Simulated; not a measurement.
# Ir (001), fcc: biaxial strain and the free axis

A thin film takes the in-plane lattice of its substrate and is free along the normal. How do the free axis and the stress follow the misfit? The strained cell has c along the film normal; unstrained it is a = 2.7087 Å, b = 2.7087 Å, c = 3.8306 Å, α = 90.00°, β = 90.00°, γ = 90.00°, with 2 atoms.

Calculated with an electronic-structure code, PBEsol, PAW files of the set soft_1, cutoff 600 eV, Fermi–Dirac smearing 0.05 eV, k-mesh 16×16×11, no spin polarisation, no spin-orbit coupling.

Relaxed positions at 0 %:

```csv
atom,x,y,z
Ir,0.0000,0.0000,0.0000
Ir,0.5000,0.5000,0.5000
```

```
ε∥ (%)   a (Å)   c (Å)  ε⊥ (%)  σ (GPa, tension positive)
    −3  2.6274  3.9266   2.505                     −24.07
    −2  2.6545  3.8922   1.608                     −15.45
     0  2.7087  3.8295  −0.029                      −0.02
     1  2.7357  3.7988  −0.831                       6.53
     2  2.7628  3.7694  −1.599                      12.55
     3  2.7899  3.7402  −2.361                      17.92
```

**Question.** A film of this kind shows the reflection with d = c/4 at 2θ = 105.913° (Cu Kα1, λ = 1.5406 Å). What are its in-plane strain and stress?

Least squares with y = y0 + y1 ε + y2 ε² (ε in %) gives ε⊥ = −0.035 + (−0.8081) ε + (0.0116) ε² and σ = −0.09 + (6.997) ε + (−0.333) ε² GPa. The linear terms put the ratio of free to applied strain at −0.808 and the biaxial modulus at 700 GPa.

Bragg's law gives c = 4λ/(2 sin θ) = 3.8603 Å, so ε⊥ = 0.774 %. Solving the quadratic for the root near zero gives ε∥ = −0.99 % and σ = −7.33 GPa. The run was made at −1 % and its stress is −7.39 GPa.

For a cubic crystal strained in (001), ε⊥/ε∥ = −R with R = 2C12/C11, the modulus is C11 + C12 − 2C12²/C11 = C11(1 + R/2 − R²/2), so C11 = 649 GPa and C12 = 262 GPa.

The negative ε² term means that the crystal stiffens in compression and softens in tension.

Wall times in the study that this comes from, which may hold more runs than are used here (cell relaxation, PBEsol, Ir, cutoff 600 eV), all on 4 threads of Arm Neoverse V2, shared host:

| atoms | k-mesh | runs | wall time |
| --- | --- | --- | --- |
| 1 | 19×19×19 | 1 | 4.2 s |
| 2 | 16×16×11 | 7 | 8.5 to 12 s each |

[Logs are printed without paths, hosts, clocks, repeated set-up lines and the standing remarks that a program may print on its own settings, such as how far it seeks lower states.]
